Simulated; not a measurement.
# CaS (001) on Cr(100): work function and capacitance

Wanted: Δφ, ε and EOT of CaS (001) on Cr(100).

Calculated with an electronic-structure code; plane-wave DFT, PBE-D3(BJ), built-in PAW.

## (1) Set-up

The cell holds 10 atoms: 10 Cr. Cell: a = 4.023 Å, b = 4.023 Å, c = 23.817 Å, α = 90.0°, β = 90.0°, γ = 90.0°. Vacuum lies along c.

## (2) The bare metal

The metal alone, strained to the film's lattice, gives the work function from which the change is counted. The dipole correction removes the false field that a one-sided slab makes across the periodic vacuum, so each face gets a flat vacuum level of its own.

The input, input.yaml:

```yaml
crystal:
  lattice:
    - [4.02343758, 0.0, 0.0]
    - [0.0, 4.02343758, 0.0]
    - [0.0, 0.0, 23.8166195342]
  atoms:
    - { symbol: Cr, position: [0.0, 0.0, 0.3778873818] }
    - { symbol: Cr, position: [0.5, 0.5, 0.3778873818] }
    - { symbol: Cr, position: [0.0, 0.5, 0.4389436909] }
    - { symbol: Cr, position: [0.5, 0.0, 0.4389436909] }
    - { symbol: Cr, position: [0.0, 0.0, 0.5] }
    - { symbol: Cr, position: [0.5, 0.5, 0.5] }
    - { symbol: Cr, position: [0.0, 0.5, 0.5610563091] }
    - { symbol: Cr, position: [0.5, 0.0, 0.5610563091] }
    - { symbol: Cr, position: [0.0, 0.0, 0.6221126182] }
    - { symbol: Cr, position: [0.5, 0.5, 0.6221126182] }
kpoints:
  mp_grid: { grid: [8, 8, 1] }
hamiltonian:
  xc: pbe
  dispersion: d3bj
scf:
  occupations: { method: fermi_dirac, width: 0.1 }
  convergence: { dr2_threshold: 1.0e-09 }
efield:
  axis: 3
  dipole_correction: true
  ramp_position: 0.97
  ramp_width: 0.06
relax:
  f_tol: 0.01
  max_steps: 90
  constraints: [{ sites: [0, 1, 2, 3] }]
output:
  write_potential: true
  write_density: true
  volumetric_format: npy
```

Run with:

```sh
> dft run input.yaml --threads 4 --pin off --max-ram 8192MiB --backend cpu --events-out ev --progress --plain --runs-dir out
```

Numbers of over 12 decimals in the logs are rounded to 6 here.

The log of the run:

```text
Engine: dft, aarch64-unknown-linux-gnu
Pseudopotentials: kind: paw
Pseudopotential: Cr, paw, valence charge 14, recommended cutoff 420 eV (normal), Cr.paw
Functional definition: PBE
  parameter kappa = 0.804
  parameter beta = 0.066725
  exchange = pbe_x(kappa = kappa, mu = beta*pi^2/3)
  correlation = pbe_c(beta = beta)
Crystal: 10 atoms, lattice volume = 385.545 Å³
Basis set: ecut = 420 eV, 7519 PW (Γ), exchange–correlation on 54×54×320 points (8 copies of the dense FFT grid, shifted against one another)
Bands: 84, of which v1, the nominal top of the filled ones, is band 70 counted from 1 (69 counted from 0)
Symmetry: 16 space group operations
k-points: 15 of 64
Non-local potential: Cr, projectors of the file, l = 0: 3, l = 1: 2, l = 2: 3, l = 3: 1
PAW form: soft (Blöchl's): semilocal exchange-correlation on the pseudo side does not see the compensation charge
PAW one-centre angular grid: Cr, 590 points (default); XC on 64 Gauss nodes
Initial density: superposition of atomic densities (neutral atoms: chi_scale 0, normalization atom), corrected by the library's trained network
Initial wavefunctions: pseudopotential atomic-orbital guess
Functional: x = pbe(κ = 0.804, μ = 0.219515), c = pbe(β = 0.066725)
SCF iter   1: F=—  HF=-33773.002238 eV  |F-HF|=—  |Δ(HF+E_count)|=         —  Δρ=1.34e-2  dr2=1.83e0  ethr=1.77e-3  p=-0.000 e·Å  D=-8.66e-15 V/Å  ΔV_dip=0.00 eV  dr2_dipole=1.98e-7  V_vac-E_F(+/−)=3.87/3.87 eV  ⟨swp⟩=8.5  Hψ=5218  notcnv=0
efield: sawtooth ramp at fractional position 0.9700 (set: `efield.ramp_position`, or a place that a band, a saddle search or an elastic batch's reference lends), width 0.0600; the density the first Hamiltonian is built on has a dipole p = -0.000 e·Å; the dipole correction subtracts the counter field D = -8.66e-15 V/Å, which shifts the + side's vacuum level by +0.00 eV against the − side's; the planar-averaged density in the ramp window peaks in size at 9.5e-6 e/Å³
preconditioner: auto → LDOS  [metal: Δε(μ)=0.001 eV  Ē_g=2.796 eV  σ=0.100 eV  W_gap=0.00  n_scr=88 (ndim 8)  ℏωp=14.6 eV  f_vac=0.608  D(μ)=16.81/eV (n_scr^D=140)  β→1.0]
SCF iter   2: F=—  HF=-33772.994197 eV  |F-HF|=—  |Δ(HF+E_count)|=   8.04e-3  Δρ=1.24e-2  dr2=6.70e-1  ethr=1.31e-3  p=0.000 e·Å  D=6.14e-6 V/Å  ΔV_dip=-0.00 eV  dr2_dipole=1.21e-7  V_vac-E_F(+/−)=4.02/4.02 eV  ⟨swp⟩=2.6  Hψ=1748  notcnv=0
SCF iter   3: F=—  HF=-33772.944654 eV  |F-HF|=—  |Δ(HF+E_count)|=   4.95e-2  Δρ=5.40e-3  dr2=1.37e-1  ethr=4.78e-4  p=0.000 e·Å  D=4.93e-6 V/Å  ΔV_dip=-0.00 eV  dr2_dipole=8.05e-8  V_vac-E_F(+/−)=4.03/4.03 eV  ⟨swp⟩=2.1  Hψ=1893  notcnv=0
SCF iter   4: F=—  HF=-33772.937750 eV  |F-HF|=—  |Δ(HF+E_count)|=   6.90e-3  Δρ=1.10e-3  dr2=1.04e-2  ethr=9.76e-5  p=0.000 e·Å  D=3.56e-6 V/Å  ΔV_dip=-0.00 eV  dr2_dipole=2.25e-8  V_vac-E_F(+/−)=4.05/4.05 eV  ⟨swp⟩=2.1  Hψ=1763  notcnv=0
SCF iter   5: F=—  HF=-33772.937213 eV  |F-HF|=—  |Δ(HF+E_count)|=   5.37e-4  Δρ=3.23e-4  dr2=9.41e-4  ethr=7.42e-6  p=0.000 e·Å  D=2.75e-6 V/Å  ΔV_dip=-0.00 eV  dr2_dipole=6.43e-10  V_vac-E_F(+/−)=4.07/4.07 eV  ⟨swp⟩=2.1  Hψ=1721  notcnv=0
SCF iter   6: F=—  HF=-33772.937234 eV  |F-HF|=—  |Δ(HF+E_count)|=   2.04e-5  Δρ=2.97e-4  dr2=5.14e-4  ethr=6.72e-7  p=0.000 e·Å  D=1.61e-6 V/Å  ΔV_dip=-0.00 eV  dr2_dipole=4.28e-10  V_vac-E_F(+/−)=4.10/4.10 eV  ⟨swp⟩=2.7  Hψ=1973  notcnv=0
SCF iter   7: F=—  HF=-33772.937195 eV  |F-HF|=—  |Δ(HF+E_count)|=   3.88e-5  Δρ=1.42e-4  dr2=1.06e-4  ethr=3.67e-7  p=0.000 e·Å  D=6.91e-7 V/Å  ΔV_dip=-0.00 eV  dr2_dipole=1.83e-11  V_vac-E_F(+/−)=4.11/4.11 eV  ⟨swp⟩=2.0  Hψ=1753  notcnv=0
SCF iter   8: F=—  HF=-33772.937175 eV  |F-HF|=—  |Δ(HF+E_count)|=   1.93e-5  Δρ=5.15e-5  dr2=9.07e-6  ethr=7.57e-8  p=0.000 e·Å  D=1.93e-7 V/Å  ΔV_dip=-0.00 eV  dr2_dipole=4.68e-12  V_vac-E_F(+/−)=4.12/4.12 eV  ⟨swp⟩=1.9  Hψ=1652  notcnv=0
SCF iter   9: F=—  HF=-33772.937465 eV  |F-HF|=—  |Δ(HF+E_count)|=   2.89e-4  Δρ=1.44e-5  dr2=9.52e-7  ethr=6.48e-9  p=0.000 e·Å  D=7.95e-8 V/Å  ΔV_dip=-0.00 eV  dr2_dipole=5.27e-12  V_vac-E_F(+/−)=4.12/4.12 eV  ⟨swp⟩=3.7  Hψ=2927  notcnv=0
SCF iter  10: F=—  HF=-33772.937465 eV  |F-HF|=—  |Δ(HF+E_count)|=   2.50e-7  Δρ=9.26e-6  dr2=4.37e-7  ethr=6.80e-10  p=0.000 e·Å  D=3.68e-8 V/Å  ΔV_dip=-0.00 eV  dr2_dipole=9.80e-13  V_vac-E_F(+/−)=4.12/4.12 eV  ⟨swp⟩=2.7  Hψ=1881  notcnv=0
SCF iter  11: F=—  HF=-33772.937465 eV  |F-HF|=—  |Δ(HF+E_count)|=   1.58e-7  Δρ=1.69e-6  dr2=1.19e-8  ethr=3.12e-10  p=0.000 e·Å  D=1.83e-8 V/Å  ΔV_dip=-0.00 eV  dr2_dipole=2.88e-12  V_vac-E_F(+/−)=4.12/4.12 eV  ⟨swp⟩=2.5  Hψ=1710  notcnv=0
SCF iter  12: F=—  HF=-33772.937465 eV  |F-HF|=—  |Δ(HF+E_count)|=   3.27e-9  Δρ=5.69e-7  dr2=1.79e-9  ethr=8.50e-12  p=0.000 e·Å  D=2.38e-9 V/Å  ΔV_dip=-0.00 eV  dr2_dipole=2.06e-13  V_vac-E_F(+/−)=4.12/4.12 eV  ⟨swp⟩=3.3  Hψ=2657  notcnv=0
SCF iter  13: F=-33772.937465 eV  HF=-33772.937465 eV  |F-HF|=4.80e-10  |Δ(HF+E_count)|=  3.71e-10  Δρ=3.63e-7  dr2=6.50e-10  ethr=1.00e-12  p=0.000 e·Å  D=3.86e-9 V/Å  ΔV_dip=-0.00 eV  dr2_dipole=3.62e-13  V_vac-E_F(+/−)=4.12/4.12 eV  ⟨swp⟩=8.6  Hψ=7660  notcnv=0
SCF 1 converged in 13 iterations: F = -33772.937465 eV  dr2 = 6.50e-10
  greatest PAW one-centre occupation: 1.000 electrons in one spin orbital (limit 2), on the Cr atom at site 7 (counted from 0), in its partial waves of l = 0
relax step   1: F+E_penalty+E_count = -33772.93746531 eV  Δ(F+E_penalty+E_count) = +0.000e0 eV  max|allowed force component| = 1.446e0 eV/Å  Δτ_max = 0.0000 Å  (13 SCF iters, accepted)
Initial density: handed on by an earlier stage of this run
Initial wavefunctions: those handed on with the density
SCF iter   1: F=—  HF=-33773.724472 eV  |F-HF|=—  |Δ(HF+E_count)|=         —  Δρ=4.16e-2  dr2=2.51e1  ethr=3.10e-3  p=-0.000 e·Å  D=-3.78e-7 V/Å  ΔV_dip=0.00 eV  dr2_dipole=5.30e0  V_vac-E_F(+/−)=4.07/4.07 eV  ⟨swp⟩=4.3  Hψ=3235  notcnv=0
efield: sawtooth ramp at fractional position 0.9700 (set: `efield.ramp_position`, or a place that a band, a saddle search or an elastic batch's reference lends), width 0.0600; the density the first Hamiltonian is built on has a dipole p = -0.000 e·Å; the dipole correction subtracts the counter field D = -3.78e-7 V/Å, which shifts the + side's vacuum level by +0.00 eV against the − side's; the planar-averaged density in the ramp window peaks in size at 6.4e-6 e/Å³
preconditioner: auto → LDOS  [metal: Δε(μ)=0.005 eV  Ē_g=2.965 eV  σ=0.100 eV  W_gap=0.01  n_scr=88 (ndim 8)  ℏωp=14.6 eV  f_vac=0.615  D(μ)=17.61/eV (n_scr^D=148)  β→1.0]
[...]
relax step   4: F+E_penalty+E_count = -33773.32437486 eV  Δ(F+E_penalty+E_count) = -5.741e-3 eV  max|allowed force component| = 2.072e-1 eV/Å  Δτ_max = 0.0292 Å  (14 SCF iters, accepted)
SCF iter   1: F=—  HF=-33773.332561 eV  |F-HF|=—  |Δ(HF+E_count)|=         —  Δρ=3.85e-3  dr2=1.41e-1  ethr=9.72e-4  p=0.009 e·Å  D=4.42e-3 V/Å  ΔV_dip=-0.11 eV  dr2_dipole=1.36e-2  V_vac-E_F(+/−)=4.05/4.15 eV  ⟨swp⟩=2.1  Hψ=1726  notcnv=0
efield: sawtooth ramp at fractional position 0.9700 (set: `efield.ramp_position`, or a place that a band, a saddle search or an elastic batch's reference lends), width 0.0600; the density the first Hamiltonian is built on has a dipole p = 0.009 e·Å; the dipole correction subtracts the counter field D = 4.42e-3 V/Å, which shifts the + side's vacuum level by -0.11 eV against the − side's; the planar-averaged density in the ramp window peaks in size at 2.3e-6 e/Å³
preconditioner: auto → LDOS  [metal: Δε(μ)=0.009 eV  Ē_g=2.973 eV  σ=0.100 eV  W_gap=0.02  n_scr=88 (ndim 8)  ℏωp=14.6 eV  f_vac=0.619  D(μ)=16.66/eV (n_scr^D=140)  β→1.0]
SCF iter   2: F=—  HF=-33773.332210 eV  |F-HF|=—  |Δ(HF+E_count)|=   3.52e-4  Δρ=3.88e-3  dr2=8.87e-2  ethr=1.00e-4  p=0.009 e·Å  D=4.37e-3 V/Å  ΔV_dip=-0.10 eV  dr2_dipole=1.25e-3  V_vac-E_F(+/−)=4.05/4.15 eV  ⟨swp⟩=1.3  Hψ=1472  notcnv=0
SCF iter   3: F=—  HF=-33773.328639 eV  |F-HF|=—  |Δ(HF+E_count)|=   3.57e-3  Δρ=1.29e-3  dr2=9.12e-3  ethr=6.33e-5  p=0.010 e·Å  D=4.56e-3 V/Å  ΔV_dip=-0.11 eV  dr2_dipole=3.91e-4  V_vac-E_F(+/−)=4.05/4.16 eV  ⟨swp⟩=2.1  Hψ=1602  notcnv=0
SCF iter   4: F=—  HF=-33773.328208 eV  |F-HF|=—  |Δ(HF+E_count)|=   4.31e-4  Δρ=3.45e-4  dr2=6.32e-4  ethr=6.51e-6  p=0.010 e·Å  D=4.46e-3 V/Å  ΔV_dip=-0.11 eV  dr2_dipole=2.49e-5  V_vac-E_F(+/−)=4.05/4.16 eV  ⟨swp⟩=2.2  Hψ=1734  notcnv=0
SCF iter   5: F=—  HF=-33773.328136 eV  |F-HF|=—  |Δ(HF+E_count)|=   7.17e-5  Δρ=6.55e-5  dr2=2.37e-5  ethr=4.51e-7  p=0.009 e·Å  D=4.41e-3 V/Å  ΔV_dip=-0.11 eV  dr2_dipole=3.78e-7  V_vac-E_F(+/−)=4.05/4.16 eV  ⟨swp⟩=2.8  Hψ=1889  notcnv=0
SCF iter   6: F=—  HF=-33773.328054 eV  |F-HF|=—  |Δ(HF+E_count)|=   8.20e-5  Δρ=2.25e-5  dr2=2.83e-6  ethr=1.69e-8  p=0.009 e·Å  D=4.38e-3 V/Å  ΔV_dip=-0.10 eV  dr2_dipole=2.12e-8  V_vac-E_F(+/−)=4.05/4.16 eV  ⟨swp⟩=2.9  Hψ=1959  notcnv=0
SCF iter   7: F=—  HF=-33773.328375 eV  |F-HF|=—  |Δ(HF+E_count)|=   3.21e-4  Δρ=1.64e-5  dr2=2.05e-6  ethr=2.02e-9  p=0.009 e·Å  D=4.34e-3 V/Å  ΔV_dip=-0.10 eV  dr2_dipole=9.00e-8  V_vac-E_F(+/−)=4.05/4.16 eV  ⟨swp⟩=2.6  Hψ=2000  notcnv=0
SCF iter   8: F=—  HF=-33773.328376 eV  |F-HF|=—  |Δ(HF+E_count)|=   7.45e-7  Δρ=2.89e-6  dr2=9.65e-8  ethr=1.46e-9  p=0.009 e·Å  D=4.31e-3 V/Å  ΔV_dip=-0.10 eV  dr2_dipole=3.44e-8  V_vac-E_F(+/−)=4.05/4.16 eV  ⟨swp⟩=2.3  Hψ=1615  notcnv=0
SCF iter   9: F=—  HF=-33773.328376 eV  |F-HF|=—  |Δ(HF+E_count)|=   1.13e-8  Δρ=3.40e-6  dr2=8.59e-8  ethr=6.89e-11  p=0.009 e·Å  D=4.28e-3 V/Å  ΔV_dip=-0.10 eV  dr2_dipole=2.83e-9  V_vac-E_F(+/−)=4.05/4.16 eV  ⟨swp⟩=2.5  Hψ=2080  notcnv=0
SCF iter  10: F=—  HF=-33773.328376 eV  |F-HF|=—  |Δ(HF+E_count)|=   1.01e-8  Δρ=1.35e-6  dr2=1.02e-8  ethr=6.13e-11  p=0.009 e·Å  D=4.27e-3 V/Å  ΔV_dip=-0.10 eV  dr2_dipole=4.45e-12  V_vac-E_F(+/−)=4.05/4.16 eV  ⟨swp⟩=1.7  Hψ=1297  notcnv=0
SCF iter  11: F=—  HF=-33773.328376 eV  |F-HF|=—  |Δ(HF+E_count)|=   3.86e-9  Δρ=5.25e-7  dr2=1.75e-9  ethr=7.31e-12  p=0.009 e·Å  D=4.26e-3 V/Å  ΔV_dip=-0.10 eV  dr2_dipole=1.53e-10  V_vac-E_F(+/−)=4.05/4.16 eV  ⟨swp⟩=2.9  Hψ=2112  notcnv=0
SCF iter  12: F=—  HF=-33773.328376 eV  |F-HF|=—  |Δ(HF+E_count)|=  2.47e-10  Δρ=4.29e-7  dr2=1.27e-9  ethr=1.00e-12  p=0.009 e·Å  D=4.26e-3 V/Å  ΔV_dip=-0.10 eV  dr2_dipole=1.86e-10  V_vac-E_F(+/−)=4.05/4.16 eV  ⟨swp⟩=8.5  Hψ=7064  notcnv=0
SCF iter  13: F=-33773.328376 eV  HF=-33773.328376 eV  |F-HF|=6.55e-11  |Δ(HF+E_count)|=  8.00e-11  Δρ=1.35e-7  dr2=1.55e-10  ethr=1.00e-12  p=0.009 e·Å  D=4.26e-3 V/Å  ΔV_dip=-0.10 eV  dr2_dipole=2.68e-11  V_vac-E_F(+/−)=4.05/4.16 eV  ⟨swp⟩=7.5  Hψ=5914  notcnv=0
SCF 5 converged in 13 iterations: F = -33773.328376 eV  dr2 = 1.55e-10
relax step   5: F+E_penalty+E_count = -33773.32837585 eV  Δ(F+E_penalty+E_count) = -4.001e-3 eV  max|allowed force component| = 4.735e-3 eV/Å  Δτ_max = 0.0121 Å  (13 SCF iters, accepted)
NSCF: frozen V_eff on 15 k-points
the search or the solves at the SCF's close seem to have found levels that the self-consistency loop had missed (the run counts 1). By its estimate they hold 1.79e-7 electrons. The energies and the density leave them out; if the run goes on with those levels, later outputs use occupations computed again with them
SCF converged after 13 iterations
Free energy (F): -33773.328376 eV
Harris-Foulkes:  -33773.328376 eV  (|F-HF|=6.55e-11)
Internal energy: -33772.801252 eV  (E = F + TS)
E sigma→0 (E₀):  -33773.064814 eV
Entropy (-TS):   -0.527124 eV (-52.712 meV/atom)
Fermi energy:    3.073724 eV
Dipole field:    D = 0.004254 V/Å  (p = 0.009065 e·Å, saw-weighted, corrected)
Work function:   Φ+ = 4.0540 eV   Φ− = 4.1553 eV
Levels:          The Fermi level and band energies are counted from a zero that moves with the ramp; work functions are not
--- Per-component energies (eV) ---
  E_band       = -3706.324792
  E_kinetic    = 3428.190692
  E_local      = -230972.815467  (includes V_loc(G=0)·N_el)
  E_nonlocal   = 797.098897
  E_hartree    = 113611.337962
  E_xc         = -1391.976141
  E_vxc        = -1775.163720  (∫ρ·V_xc dr)
  E_paw        = -11956.265863  (= ΣΔE_a)
  E_vpaw       = -2406.367294  (= ΣTr[D̂ρ^β])
  E_aug_tail   = 0.003535  (compensation charges beyond the density's cutoff)
  E_efield     = 0.000019  (sawtooth field / dipole correction)
  E_vefield    = 0.051155  (∫n·V_field dr)
  E_ewald      = 92715.028401
  E_disp       = -3.403288  (pairwise vdW)
  E_smearing   = -0.527124  (= −TS)
  E_closure    = -0.000000  (closes the sum)
  Σ components = -33773.328376   (vs F -33773.328376, Δ=0.00e0)
--- Forces (eV/Å), atoms counted from 1 ---
  atom   1  Cr     0.00000000     0.00000000     1.02258383
  atom   2  Cr     0.00000000     0.00000000     1.02258383
  atom   3  Cr     0.00000000     0.00000000    -1.02142003
  atom   4  Cr     0.00000000     0.00000000    -1.02142003
  atom   5  Cr    -0.00000000     0.00000000    -0.00473527
  atom   6  Cr    -0.00000000     0.00000000    -0.00473527
  atom   7  Cr     0.00000000     0.00000000    -0.00022645
  atom   8  Cr    -0.00000000     0.00000000    -0.00022645
  atom   9  Cr    -0.00000000     0.00000000     0.00380339
  atom  10  Cr    -0.00000000     0.00000000     0.00380339
  max |Σ_I F_I| component: 1.09e-5 eV/Å
--- Band table (eV; the first three rows and the last of 15) ---
  k-point 0: bands = [... 66 lower, 2.8577, 2.8947, 2.9221, 3.0326, 3.0326, 3.1225, 4.0151, 4.0318, ... 10 higher]
  k-point 1: bands = [... 66 lower, 2.6676, 2.8503, 2.9160, 3.0218, 3.3859, 3.4257, 3.6898, 3.8820, ... 10 higher]
  k-point 2: bands = [... 66 lower, 2.6814, 2.8593, 2.8972, 3.2312, 3.3884, 3.4533, 3.5190, 3.5398, ... 10 higher]
  k-point 14: bands = [... 66 lower, 2.8068, 2.8068, 3.0124, 3.0124, 3.3421, 3.3421, 3.6851, 3.6851, ... 10 higher]
--- Relaxed structure (5 steps of the walk, 5 accepted, 0 SCFs on fresh bases) ---
  F+E_penalty+E_count = -33773.32837585 eV   max|allowed force component| = 4.735e-3 eV/Å
  atoms:
    - { symbol: Cr, position: [0.0, 0.0, 0.377887] }
    - { symbol: Cr, position: [0.5, 0.5, 0.377887] }
    - { symbol: Cr, position: [0.0, 0.5, 0.438944] }
    - { symbol: Cr, position: [0.5, 0.0, 0.438944] }
    - { symbol: Cr, position: [0, 0, 0.496144] }
    - { symbol: Cr, position: [0.5, 0.5, 0.496144] }
    - { symbol: Cr, position: [0, 0.5, 0.558512] }
    - { symbol: Cr, position: [0.5, 0, 0.558512] }
    - { symbol: Cr, position: [0, 0, 0.610495] }
    - { symbol: Cr, position: [0.5, 0.5, 0.610495] }
```

Run time: 71 s. Hardware: 4 threads of Arm Neoverse V2, shared host; peak memory 1.1 GiB.

This run has no spin polarisation, although Cr can carry a moment.

Relaxation path:

```
step  energy less that of the first step (eV)  largest force component (eV/Å)
   1                                   0.0000                          1.4463
   2                                  -0.3073                          0.7692
   3                                  -0.3812                          0.3265
   4                                  -0.3869                          0.2072
   5                                  -0.3909                          0.0047
```

Forces are held to the 16 operations that the run works with; a distortion that breaks them can't arise in this run.

The atoms that moved most (Å):

```
atom     dx     dy      dz  length
Cr10  0.000  0.000  -0.277   0.277
 Cr9  0.000  0.000  -0.277   0.277
 Cr6  0.000  0.000  -0.092   0.092
 Cr5  0.000  0.000  -0.092   0.092
 Cr8  0.000  0.000  -0.061   0.061
 Cr7  0.000  0.000  -0.061   0.061
```

Numbers from this step:

```
energy at zero smearing        : -33773.0648 eV
work function, upper face      : 4.054 eV
work function, lower face      : 4.155 eV
dipole along the normal        : 0.009065 e·Å
step between the vacuum levels : -0.1013 eV
```

Running mean over 1.454 and then 2.845 Å of the planar mean; the ramp of the sawtooth is left out. Table of electron's electrostatic potential energy less the Fermi level by z:

z (Å), electron's electrostatic potential energy less the Fermi level (eV) and a bar from the least value:
```
      3.0        4.2 ##############################
      3.5        4.2 ##############################
      4.0        4.2 ##############################
      4.5        4.1 ##############################
      5.0        4.1 ##############################
      5.5        4.1 ##############################
      6.0        3.9 #############################
      6.5        3.4 ############################
      7.0        2.2 ##########################
      7.5        0.2 ######################
      8.0       -2.2 #################
      8.5       -4.6 ############
      9.0       -6.8 ########
      9.5       -8.7 ####
     10.0       -9.9 ##
     10.5      -10.3 #
     11.0      -10.4 #
     11.5      -10.4 #
     12.0      -10.4 
     12.5      -10.6 
     13.0      -10.7 
     13.5      -10.5 
     14.0       -9.6 ##
     14.5       -7.8 ######
     15.0       -5.4 ###########
     15.5       -2.7 ################
     16.0       -0.1 #####################
     16.5        2.0 ##########################
     17.0        3.2 ############################
     17.5        3.8 #############################
     18.0        4.0 ##############################
     18.5        4.0 ##############################
     19.0        4.0 ##############################
     19.5        4.1 ##############################
     20.0        4.1 ##############################
     20.5        4.1 ##############################
```

The relaxation took 5 steps and lowered the energy by 0.39 eV; the largest force on the free atoms ends at 0.0047 eV/Å.

The work function of the upper face is 4.05 eV.

(Part 1 of 5 ends here.)

[Logs are printed without paths, hosts, clocks, repeated set-up lines and the standing remarks that a program may print on its own settings, such as how far it seeks lower states.]

[Hosts, paths, dates, database ids (printed as entryN), source tags and the programs' standing remarks are cut or masked in the printed files.]

[Maps of the electrostatic potential energy from the program leave out the sawtooth potential of an applied field or a dipole correction, so their vacuum need not be flat; planar profiles and work functions include it.]
